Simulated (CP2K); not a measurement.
# Near-edge X-ray absorption of 4-hydroxypyridine by TDDFT

Where do the core excitations of 4-hydroxypyridine lie (N K edge), and which settings decide that?

Program: CP2K 2026.2. Level of theory: linear-response TDDFT with core-valence separation, all-electron GAPW. Results are calculated unless marked as measured.

Report form: the programs' logs are mostly left out.

## Step 1: The starting structure

Bond lengths: O1–C2 1.364 Å, C2–C3 1.385 Å, C3–C4 1.383 Å, C4–N5 1.352 Å, N5–C6 1.351 Å, C2–C7 1.387 Å, C6–C7 1.385 Å, O1–H8 0.971 Å, C3–H9 1.083 Å, C4–H10 1.086 Å, C6–H11 1.086 Å, C7–H12 1.082 Å. Angles: O1–C2–C3 117.8°, O1–C2–C7 121.6°, C3–C2–C7 120.6°, C2–O1–H8 109.0°, C2–C3–C4 117.6°, C2–C3–H9 121.2°, C4–C3–H9 121.1°, C3–C4–N5 123.7°, C3–C4–H10 121.0°, N5–C4–H10 115.3°, C4–N5–C6 116.7°, N5–C6–C7 123.9°, N5–C6–H11 115.1°, C7–C6–H11 121.0°.

## Step 2: Geometry

The start structure is a rough guess, built from the bonding pattern.

run.inp reads:

```
&GLOBAL
  PROJECT mol
  RUN_TYPE GEO_OPT
  PRINT_LEVEL LOW
  PREFERRED_DIAG_LIBRARY SCALAPACK
&END GLOBAL
&MOTION
  &GEO_OPT
    OPTIMIZER BFGS
    MAX_ITER 60
    MAX_FORCE 6.0E-4
    MAX_DR 6.0E-3
    RMS_DR 3.0E-3
  &END GEO_OPT
&END MOTION
&FORCE_EVAL
  &DFT
    BASIS_SET_FILE_NAME BASIS_MOLOPT_UZH
    POTENTIAL_FILE_NAME POTENTIAL_UZH
    CHARGE 0
    &MGRID
      CUTOFF 320
      REL_CUTOFF 40
    &END MGRID
    &SCF
      EPS_SCF 1.0E-6
      MAX_SCF 60
    &END SCF
    &XC
      &XC_FUNCTIONAL PBE
      &END XC_FUNCTIONAL
    &END XC
  &END DFT
  &SUBSYS
    &CELL
      ABC 13 13 13
      PERIODIC XYZ
    &END CELL
    &TOPOLOGY
      &CENTER_COORDINATES
      &END CENTER_COORDINATES
    &END TOPOLOGY
    &COORD
      O     2.140000   -0.727500   -0.246100
      C     0.848900   -0.311900   -0.103800
      C    -0.156800   -1.239200   -0.323000
      C    -1.464700   -0.813800   -0.177700
      N    -1.810600    0.447500    0.163900
      C    -0.800000    1.320700    0.368700
      C     0.540300    0.993400    0.248500
      H     2.733800    0.019500   -0.064000
      H     0.072200   -2.261400   -0.598500
      H    -2.295300   -1.495400   -0.336500
      H    -1.108600    2.325900    0.641800
      H     1.300900    1.742200    0.426800
    &END COORD
    &KIND O
      BASIS_SET TZV2P-MOLOPT-PBE-GTH-q6
      POTENTIAL GTH-PBE-q6
    &END KIND
    &KIND C
      BASIS_SET TZV2P-MOLOPT-PBE-GTH-q4
      POTENTIAL GTH-PBE-q4
    &END KIND
    &KIND N
      BASIS_SET TZV2P-MOLOPT-PBE-GTH-q5
      POTENTIAL GTH-PBE-q5
    &END KIND
    &KIND H
      BASIS_SET TZV2P-MOLOPT-PBE-GTH-q1
      POTENTIAL GTH-PBE-q1
    &END KIND
  &END SUBSYS
&END FORCE_EVAL
```

Command:

```console
$ OMP_NUM_THREADS=2 cp2k.psmp -i run.inp -o run.out
```

Run time: 5 min. Hardware: 2 threads of Arm Neoverse V1, shared host; peak memory 1.2 GiB; 8.5 min of CPU time.

The optimisation converged. Bond lengths (Å): O1–C2 1.371, C2–C3 1.400, C2–C7 1.400, C3–C4 1.394, C4–N5 1.348, N5–C6 1.344, C6–C7 1.397, O–H 0.974, C–H 1.089 to 1.093.

## Step 3: N K edge, PBEh(45%), aug-cc-pVDZ

One atom of each bonding pattern is excited: N5 (bonded to 2 C).

run.inp reads:

```
&GLOBAL
  PROJECT mol
  RUN_TYPE ENERGY
  PRINT_LEVEL LOW
  PREFERRED_DIAG_LIBRARY SCALAPACK
&END GLOBAL
&FORCE_EVAL
  &DFT
    BASIS_SET_FILE_NAME EMSL_BASIS_SETS
    POTENTIAL_FILE_NAME POTENTIAL
    AUTO_BASIS RI_XAS MEDIUM
    CHARGE 0
    &MGRID
      CUTOFF 300
      REL_CUTOFF 50
      NGRIDS 5
    &END MGRID
    &QS
      METHOD GAPW
    &END QS
    &POISSON
      PERIODIC NONE
      PSOLVER WAVELET
    &END POISSON
    &SCF
      SCF_GUESS ATOMIC
      EPS_SCF 1.0E-07
      MAX_SCF 60
    &END SCF
    &XC
      &XC_FUNCTIONAL
        &HYB_GGA_XC_PBEH
          _BETA 0.45
        &END HYB_GGA_XC_PBEH
      &END XC_FUNCTIONAL
      &HF
        FRACTION 0.45
        &MEMORY
          MAX_MEMORY 4800
        &END MEMORY
      &END HF
    &END XC
    &XAS_TDP
      &DONOR_STATES
        DEFINE_EXCITED BY_INDEX
        ATOM_LIST 5
        STATE_TYPES 1s
        N_SEARCH 7
        LOCALIZE
      &END DONOR_STATES
      TAMM_DANCOFF T
      N_EXCITED 30
      GRID N 150 200
      &KERNEL
        RI_REGION 3
        &XC_FUNCTIONAL
          &HYB_GGA_XC_PBEH
            _BETA 0.45
          &END HYB_GGA_XC_PBEH
        &END XC_FUNCTIONAL
        &EXACT_EXCHANGE
          FRACTION 0.45
        &END EXACT_EXCHANGE
      &END KERNEL
    &END XAS_TDP
    &LOCALIZE
    &END LOCALIZE
  &END DFT
  &SUBSYS
    &CELL
      ABC 14 14 14
      PERIODIC NONE
    &END CELL
    &TOPOLOGY
      &CENTER_COORDINATES
      &END CENTER_COORDINATES
    &END TOPOLOGY
    &COORD
      O     2.150396   -0.778088   -0.263041
      C     0.864627   -0.327578   -0.112054
      C    -0.180636   -1.233168   -0.326998
      C    -1.487812   -0.776728   -0.164968
      N    -1.822420    0.481263    0.184078
      C    -0.800259    1.331250    0.378559
      C     0.547403    0.987982    0.246377
      H     2.762478   -0.041394   -0.084400
      H     0.032655   -2.262794   -0.610110
      H    -2.322475   -1.464024   -0.325207
      H    -1.072105    2.352386    0.658147
      H     1.328149    1.730893    0.419616
    &END COORD
    &KIND O
      BASIS_SET aug-cc-pVDZ
      POTENTIAL ALL
    &END KIND
    &KIND C
      BASIS_SET aug-cc-pVDZ
      POTENTIAL ALL
    &END KIND
    &KIND N
      BASIS_SET aug-cc-pVDZ
      POTENTIAL ALL
    &END KIND
    &KIND H
      BASIS_SET aug-cc-pVDZ
      POTENTIAL ALL
    &END KIND
  &END SUBSYS
&END FORCE_EVAL
```

Elapsed: 100 s, on 2 threads; peak memory 2.4 GiB.

206 basis functions. The leading line of an atom is its first one with 35 % of the strongest within 2.5 eV of its lowest line over the strength cut. The first lines with a strength over 0.0015, states within 0.01 eV together:

| atom | energy (eV) | states | strength, one atom |
| --- | --- | --- | --- |
| N5 (bonded to 2 C) | 395.09 | 1 | 0.0505 |
|  | 401.07 | 1 | 0.0044 |
|  | 401.49 | 1 | 0.0037 |
|  | 402.23 | 1 | 0.0016 |
|  | 402.27 | 1 | 0.0037 |
|  | 402.46 | 1 | 0.0086 |
|  | 402.69 | 1 | 0.0046 |

On this uncorrected scale the thresholds (GW2X ionisation energy less its shift, from the run below) lie at N5 400.4 eV; lines above them are discretised continuum.

Broadened with Gaussians of full width 0.5 eV, alike atoms added (oscillator strength per eV; rows of zeros left out):

| E (eV) | sum |
| --- | --- |
| 394.50 | 0.002 |
| 394.75 | 0.026 |
| 395.00 | 0.086 |
| 395.25 | 0.072 |
| 395.50 | 0.015 |
| 395.75 | 0.001 |
| 399.25 | 0.002 |
| 399.50 | 0.002 |
| 399.75 | 0.001 |
| 400.00 | 0.001 |
| 400.25 | 0.002 |
| 400.50 | 0.002 |
| 400.75 | 0.004 |
| 401.00 | 0.009 |
| 401.25 | 0.011 |
| 401.50 | 0.009 |
| 401.75 | 0.007 |
| 402.00 | 0.011 |
| 402.25 | 0.024 |
| 402.50 | 0.028 |
| 402.75 | 0.017 |
| 403.00 | 0.010 |
| 403.25 | 0.010 |
| 403.50 | 0.015 |
| 403.75 | 0.044 |
| 404.00 | 0.054 |
| 404.25 | 0.028 |
| 404.50 | 0.010 |
| 404.75 | 0.003 |

## Step 4: GW2X correction, N K edge

Changed: GW2X switched on. The orbitals of the earlier run with this functional and basis are copied in, so most of the SCF is skipped.

run.inp: that of step 3 with these lines changed.

```diff
@@ -25,3 +25,3 @@
     &SCF
-      SCF_GUESS ATOMIC
+      SCF_GUESS RESTART
       EPS_SCF 1.0E-07
@@ -64,2 +64,4 @@
       &END KERNEL
+      &GW2X
+      &END GW2X
     &END XAS_TDP
```

Elapsed: 32 s, on 2 threads; peak memory 2.5 GiB.

The closing ENERGY line (-321.583 Ha) differs from the SCF total energy (-323.203 Ha); it is printed after the GW2X step and isn't used here.

Against PBEh(45%) in aug-cc-pVDZ, the leading line moves by +4.77 eV, to 399.86 eV.

| atom | GW2X shift (eV) | core ionisation energy (eV) | leading line (eV) | term value (eV) |
| --- | --- | --- | --- | --- |
| N5 | 4.76 | 405.20 | 399.86 | 5.34 |

## Step 5: Another functional, N K edge

Changed: functional from PBEh(45%) to PBE0.

run.inp: that of step 3 with these lines changed.

```diff
@@ -32,3 +32,2 @@
         &HYB_GGA_XC_PBEH
-          _BETA 0.45
         &END HYB_GGA_XC_PBEH
@@ -36,3 +35,3 @@
       &HF
-        FRACTION 0.45
+        FRACTION 0.25
         &MEMORY
@@ -57,3 +56,2 @@
           &HYB_GGA_XC_PBEH
-            _BETA 0.45
           &END HYB_GGA_XC_PBEH
@@ -61,3 +59,3 @@
         &EXACT_EXCHANGE
-          FRACTION 0.45
+          FRACTION 0.25
         &END EXACT_EXCHANGE
```

Wall time 96 s (2 threads); peak memory 2.5 GiB.

Against PBEh(45%) in aug-cc-pVDZ, the leading line moves by -6.65 eV, to 388.44 eV; the strength of N5's goes from 0.0505 to 0.0387. The next line of N5 over the strength cut lies 4.35 eV higher, against 5.98.

## Step 6: GW2X on another functional, N K edge

Changed: functional from PBEh(45%) to PBE0 and GW2X switched on. The orbitals of the earlier run with this functional and basis are copied in, so most of the SCF is skipped.

run.inp: that of step 3 with these lines changed.

```diff
@@ -25,3 +25,3 @@
     &SCF
-      SCF_GUESS ATOMIC
+      SCF_GUESS RESTART
       EPS_SCF 1.0E-07
@@ -32,3 +32,2 @@
         &HYB_GGA_XC_PBEH
-          _BETA 0.45
         &END HYB_GGA_XC_PBEH
@@ -36,3 +35,3 @@
       &HF
-        FRACTION 0.45
+        FRACTION 0.25
         &MEMORY
@@ -57,3 +56,2 @@
           &HYB_GGA_XC_PBEH
-            _BETA 0.45
           &END HYB_GGA_XC_PBEH
@@ -61,5 +59,7 @@
         &EXACT_EXCHANGE
-          FRACTION 0.45
+          FRACTION 0.25
         &END EXACT_EXCHANGE
       &END KERNEL
+      &GW2X
+      &END GW2X
     &END XAS_TDP
```

Elapsed: 33 s, on 2 threads; peak memory 2.5 GiB; 57 s of CPU time.

The closing ENERGY line (-321.568 Ha) differs from the SCF total energy (-323.186 Ha); it is printed after the GW2X step and isn't used here.

Against PBEh(45%) in aug-cc-pVDZ, the leading line moves by +6.60 eV, to 401.69 eV. The next line of N5 over the strength cut lies 4.34 eV higher, against 5.98.

| atom | GW2X shift (eV) | core ionisation energy (eV) | leading line (eV) | term value (eV) |
| --- | --- | --- | --- | --- |
| N5 | 13.24 | 404.98 | 401.69 | 3.29 |

## Step 7: Another basis, N K edge

Changed: basis from aug-cc-pVDZ to aug-pc-1.

run.inp: that of step 3 with these lines changed.

```diff
@@ -92,3 +92,3 @@
     &KIND O
-      BASIS_SET aug-cc-pVDZ
+      BASIS_SET aug-pc-1
       POTENTIAL ALL
@@ -96,3 +96,3 @@
     &KIND C
-      BASIS_SET aug-cc-pVDZ
+      BASIS_SET aug-pc-1
       POTENTIAL ALL
@@ -100,3 +100,3 @@
     &KIND N
-      BASIS_SET aug-cc-pVDZ
+      BASIS_SET aug-pc-1
       POTENTIAL ALL
@@ -104,3 +104,3 @@
     &KIND H
-      BASIS_SET aug-cc-pVDZ
+      BASIS_SET aug-pc-1
       POTENTIAL ALL
```

It took 98 s on 2 threads; peak memory 2.4 GiB.

Against PBEh(45%) in aug-cc-pVDZ, the leading line moves by -0.41 eV, to 394.68 eV; the strength of N5's goes from 0.0505 to 0.0525. The next line of N5 over the strength cut lies 5.74 eV higher, against 5.98.

| atom | energy (eV) | states | strength, one atom |
| --- | --- | --- | --- |
| N5 (bonded to 2 C) | 394.68 | 1 | 0.0525 |
|  | 400.42 | 1 | 0.0028 |
|  | 400.77 | 1 | 0.0024 |
|  | 401.49 | 1 | 0.0040 |

## Step 8: Scalar relativity, N K edge

Changed: relativity from none to ZORA.

run.inp: that of step 3 with these lines changed.

```diff
@@ -29,2 +29,7 @@
     &END SCF
+    &RELATIVISTIC
+      METHOD ZORA
+      ZORA_TYPE MP
+      TRANSFORMATION ATOM
+    &END RELATIVISTIC
     &XC
```

Wall time 100 s (2 threads); peak memory 2.4 GiB; 2.9 min of CPU time.

Against PBEh(45%) in aug-cc-pVDZ, the leading line moves by +0.55 eV, to 395.64 eV.

## Step 9: A changed run, N K edge

In this try the input is made faulty on purpose, to show what that does.

run.inp: that of step 3 with these lines changed.

```diff
@@ -25,3 +25,3 @@
     &SCF
-      SCF_GUESS ATOMIC
+      SCF_GUESS RESTART
       EPS_SCF 1.0E-07
@@ -51,3 +51,3 @@
       TAMM_DANCOFF T
-      N_EXCITED 30
+      N_EXCITED 2
       GRID N 150 200
```

The job ended after 30 s (2 threads; peak memory 2.4 GiB; 52 s of CPU time).

The input has a fault: far too few excited states. Against PBEh(45%) in aug-cc-pVDZ, the leading lines stay where they were.

| atom | energy (eV) | states | strength, one atom |
| --- | --- | --- | --- |
| N5 (bonded to 2 C) | 395.09 | 1 | 0.0505 |

## Step 10: The N K edge level by level

| level | exact exchange (%) | N5 (eV) |
| --- | --- | --- |
| PBE0 | 25 | 388.44 |
| PBEh(45%) | 45 | 395.09 |
| PBE0 + GW2X | 25 | 401.69 |
| PBEh(45%) + GW2X | 45 | 399.86 |

Leading lines.

## Step 11: Summary of results

| Property | Result |
| --- | --- |
| N 1s ionisation energy, PBEh(45%) + GW2X | N5 405.20 eV |
| N K edge, leading lines, PBEh(45%) + GW2X | N5 399.86 eV |

**Reading.** ZORA raises the N K line by 0.55 eV in this basis. With GW2X the ionisation energy of N5 follows the functional less (404.98 and 405.20 eV) than the term value does (3.29 and 5.34 eV). At the N K edge the leading line of N5 moves from 388.4 eV (PBE0) to 395.1 eV (PBEh(45%)); with GW2X it lies at 401.7 eV (PBE0) and 399.9 eV (PBEh(45%)). Lines are vertical, at one geometry, with no vibrational structure. GW2X ionisation energies and lines can be off by 1 to 2 eV either way, and a good line position may hide errors that cancel. These values hold no scalar relativity, about 0.2 eV for N 1s. Rydberg lines, and the discretised continuum above threshold, depend on the basis and the box.

[Logs are printed without paths, hosts, clocks, repeated set-up lines and the standing remarks that a program may print on its own settings, such as how far it seeks lower states.]

[Hosts, paths, dates, database ids (printed as entryN), source tags and the programs' standing remarks are cut or masked in the printed files.]
